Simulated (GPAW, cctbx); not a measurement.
# How far are the atoms of NaN2 from free atoms?

Question: by how much does bonding change the X-ray structure factors of NaN2, and what does a routine refinement make of it?

The cell comes from substitution in a known structure type and wasn't matched to any measured phase. All numbers below are calculated.

## 1. Relax the structure

The density hangs on the geometry, so cell and atoms are relaxed first, with the symmetry held. The cutoff is set higher than for the density because stress converges slowly with plane waves.

Settings: GPAW 26.7.0, PBE, 900 eV, 5×5×4 k-points (along the axes of the calculation cell), Fermi–Dirac width 0.05 eV, BFGS to 0.03 eV/Å.

```text
cell
1.0
     3.533000000    0.000000000    0.000000000
    -1.766500000    3.059667752    0.000000000
     0.000000000    0.000000000    3.767000000
Na N
1 2
Direct
0.000000000 0.000000000 0.000000000
0.666666667 0.333333333 0.500000000
0.333333333 0.666666667 0.500000000
```

```console
$ OMP_NUM_THREADS=1 mpirun -n 4 gpaw python run.py > gpaw.log
```

```text
BFGS:    0      -13.318304        1.842019
BFGS:    1      -13.413541        1.728137
BFGS:    2      -13.822136        0.920927
BFGS:    3      -13.972478        0.134802
...
BFGS:    6      -13.975648        0.079710
BFGS:    7      -13.976081        0.059773
BFGS:    8      -13.976715        0.022414
cell  3.1306 3.1306 3.7047  90.00 90.00 120.00
volume 31.443 A^3, largest force 0.000 eV/A, largest stress 0.34 GPa
```

The cell moved far, while the k-mesh and basis were chosen for the start, so the final shape may be somewhat biased.

After 8 steps the volume has changed by -22.8 % and the energy by -0.658 eV; the largest stress left is 0.34 GPa. It took 28 s on 4 cores of Intel(R) Xeon(R) Platinum 8488C (Sapphire Rapids) (shared host), peak memory 0.81 GiB.

Relaxed structure: P6/mmm (no. 191), a = 3.1306 Å, b = 3.1306 Å, c = 3.7047 Å, α = 90.00°, β = 90.00°, γ = 120.00°.

| atom | mult. | x | y | z |
| --- | --- | --- | --- | --- |
| Na1 | 1 | 0 | 0 | 0 |
| N1 | 2 | 2/3 | 1/3 | 1/2 |

## 2. The all-electron density

X-rays see the whole electron density, so the PAW density is rebuilt with its core regions. Subtracting spherical free atoms from the same code cancels the cores and leaves the deformation density Δρ, the part due to bonding.

Settings: PBE, 550 eV, 7×7×5 k-points (along the axes of the calculation cell), Fermi–Dirac width 0.05 eV; primitive cell of 3 atoms.

```console
$ OMP_NUM_THREADS=1 mpirun -n 4 gpaw python run.py > gpaw.log
```

```text
|iter:   1|       0s |  -13.724111 | -0.26 |       |
|iter:   2|       0s |  -13.701112 | -2.63 | -1.20 |
|iter:   3|       1s |  -13.547766 | -2.08 | -1.23 |
|iter:   4|       1s |  -13.544688 | -3.55 | -1.82 |
|iter:   5|       1s |  -13.544916c| -4.76 | -2.64 |
|iter:   6|       1s |  -13.544961c| -5.96 | -3.14 |
|iter:   7|       2s |  -13.544962c| -7.65c| -4.08c|
```

```text
grid (36, 36, 42)  electrons 25.000  moved by bonding 0.511 e
deformation density beyond 0.5 A of the nuclei: max 0.360, min -0.140 e/A^3
atom        x       y       z   Voronoi charge  moment
Na1    0.0000  0.0000  0.0000      0.261       0.00
N 2    0.6667  0.3333  0.5000     -0.130       0.00
N 3    0.3333  0.6667  0.5000     -0.130       0.00
mean inner potential of superposed free atoms 14.238 V
total magnetic moment 0.000 muB
```

Deformation density in a plane through the shortest contact of the N atom at the origin, in 0.01 e/Å³ (clipped at ±99); x from -1.6 to 3.4 Å, y from 2.4 down to -2.4 Å:

```text
 -3  -3  -1   7   4  -5  -4  -2  -2  -5  -4   5   7  -1  -3  -3
 -1 -12   .  -4  -1  -2  -3  -3  -3  -3  -1   0  -4   . -12  -2
  2   .   .   . -11  -3  -3  -3  -3  -3  -3 -10   .   .   .   2
 -1 -14   .  -9  -3  -2  -3  -3  -3  -3  -2  -3  -9   . -13  -1
 -2  -4  -3   7   6  -3  -4  -3  -3  -3  -3   6   7  -3  -4  -2
 -3  -3  -1  -2  -8   . -11   0   0 -11   .  -8  -2  -1  -3  -3
 -3  -3  -3 -12   .   .   .   4   4   .   .   . -12  -3  -3  -3
 -3  -3  -1  -2  -8   . -11   0   0 -11   .  -8  -2  -1  -3  -3
 -2  -4  -3   7   6  -3  -3  -3  -3  -4  -3   6   7  -3  -4  -2
 -1 -13   .  -9  -3  -2  -3  -3  -3  -3  -2  -3  -9   . -14  -1
  2   .   .   . -10  -3  -3  -3  -3  -3  -3 -11   .   .   .   2
 -2 -12   .  -4   0  -1  -3  -3  -3  -3  -2  -1  -4   . -12  -1
 -3  -3  -1   7   5  -4  -5  -2  -2  -4  -5   4   7  -1  -3  -3
```

Atoms in or within 0.15 Å of the plane: N (0.0, 0.0), N (2.7, 1.6), N (2.7, -1.6), N (-0.9, 1.6), N (-0.9, -1.6), N (1.8, 0.0) Å. Dots mark points within about 0.45 Å of a nucleus; large values next to them are atomic features.

N gains most (-0.13 e) and Na loses most (+0.26 e), as electronegativity suggests. Such charges fall far short of formal ones, since overlapping free atoms already put density on their neighbours. Along the shortest contact from the N atom at the map's origin, N–N at 1.81 Å, Δρ is +0.09 e/Å³ at the midpoint: a bond charge, the mark of covalency. At the midpoints of other shortest contacts it is -0.01 (Na–N, 2.59 Å) and -0.03 (Na–Na, 3.13 Å) e/Å³. Point values carry grid noise of about 0.01 e/Å³. The run needed 7 iterations, 7.3 s.

## 3. Structure factors

The Fourier components of Δρ, added to those of the free atoms, give the static X-ray structure factors; the Mott–Bethe relation turns them into the Fourier components V of the potential that fast electrons feel.

```text
static structure factors of the conventional cell: F in electrons, V (Mott-Bethe) in volts
   h  k  l      d  |F| table  |F| free   |F| DFT   change   |V| free  |V| DFT  change %
   0  0  1  3.7047     2.041     1.972     2.183    0.211     2.056    1.635    -20.5
   1  0  0  2.7112     3.743     3.741     3.520   -0.221     0.277    0.514     85.4
   1  0  1  2.1879    12.059    12.010    12.102    0.092     4.180    4.115     -1.5
   0  0  2  1.8524    14.459    14.414    14.089   -0.325     5.295    5.457      3.1
   1  1  0  1.5653    12.641    12.612    12.771    0.160     4.425    4.368     -1.3
   1  0  2  1.5295     3.534     3.498     3.611    0.113     0.171    0.133    -22.5
   1  1  1  1.4419     0.644     0.607     0.579   -0.028     1.093    1.085     -0.8
   2  0  0  1.3556     3.283     3.253     3.270    0.017     0.200    0.195     -2.3
   2  0  1  1.2730     8.005     7.991     7.970   -0.021     2.365    2.370      0.2
   0  0  3  1.2349     0.672     0.637     0.964    0.326     0.809    0.881      9.0
   1  1  2  1.1956     9.813     9.815     9.735   -0.080     3.164    3.181      0.5
   1  0  3  1.1238     7.060     7.058     6.954   -0.105     2.014    2.034      1.0
   2  0  2  1.0939     2.663     2.641     2.707    0.066     0.237    0.225     -4.9
   2  1  0  1.0247     2.442     2.422     2.357   -0.065     0.242    0.251      4.1
```

The largest X-ray change is +0.33 e on 003, 51.2 % of |F|. For electrons V goes as (Z − F)/g², so a change of F counts against Z − F, which is small at low angle and wherever the atoms' terms cancel: |V| of 100 moves by +85.4 % (0.28 to 0.51 V) against -5.9 % in |F|. The last three rows still change by up to 0.10 e, so the effect has not died out in this range. The tabulated Hartree–Fock atoms differ from the free DFT atoms by up to 0.07 e, so the choice of reference atom matters too.

## 4. Refining ordinary atoms against data with bonding

Routine crystallography fits spherical atoms. To see the bias, intensities are simulated from tabulated atoms plus the DFT change ΔF, so that bonding alone can misfit (1426 reflections of the full sphere, merged to the counts below, to 0.45 Å, 1.5 % proportional noise plus counting noise, assumed isotropic U as listed, Δρ smeared by the mean U) and refined with cctbx over different ranges.

| range | data | R1 | GooF | U Na1 (true 0.0089) | U N1 (true 0.01) | largest shift (Å) | Δρ max, min (e/Å³) |
| --- | --- | --- | --- | --- | --- | --- | --- |
| all data | 101 | 0.0166 | 3.62 | 0.0088 | 0.0101 | 0.0000 | 0.40, -0.19 |
| low resolution, d > 0.84 | 22 | 0.0214 | 6.62 | 0.0085 | 0.0098 | 0.0000 | 0.26, -0.09 |
| high order, d < 0.75 | 72 | 0.0122 | 2.22 | 0.0088 | 0.0100 | 0.0000 | 0.19, -0.16 |
| occupancies free, d > 0.7 | 34 | 0.0183 | 5.46 | 0.0086 | 0.0105 | 0.0000 | 0.28, -0.14 |

With all data GooF is 3.62, so the misfit of spherical atoms stands above the noise; the top residual peak lies 0.38 Å from N and 1.85 Å from N. No U is off by more than 3 s.u. at low resolution. Symmetry fixes every coordinate, so the shifts are zero by construction. With Na1 held at 1 and the scale free, the other occupancies refine to N1 1.011(0.009), within three s.u. of full.

## 5. Answer

Bonding moves 0.51 e in the primitive cell of NaN2 and changes the structure factors of the conventional cell in the table above by at most 0.33 e (003, 51.2 %). The shortest bond, N–N, has Δρ = +0.09 e/Å³ at its midpoint, a covalent bond charge. With all data GooF is 3.62, so the misfit of spherical atoms stands above the noise. Limits: static density, frozen cores, no spin–orbit coupling.

[Outputs are excerpts: Python notices, other lines and further rows are left out; steps that failed or that the build refused (PBEsol, TPSS) are not shown.]

[Logs are printed without paths, hosts, clocks, repeated set-up lines and the standing remarks that a program may print on its own settings, such as how far it seeks lower states.]
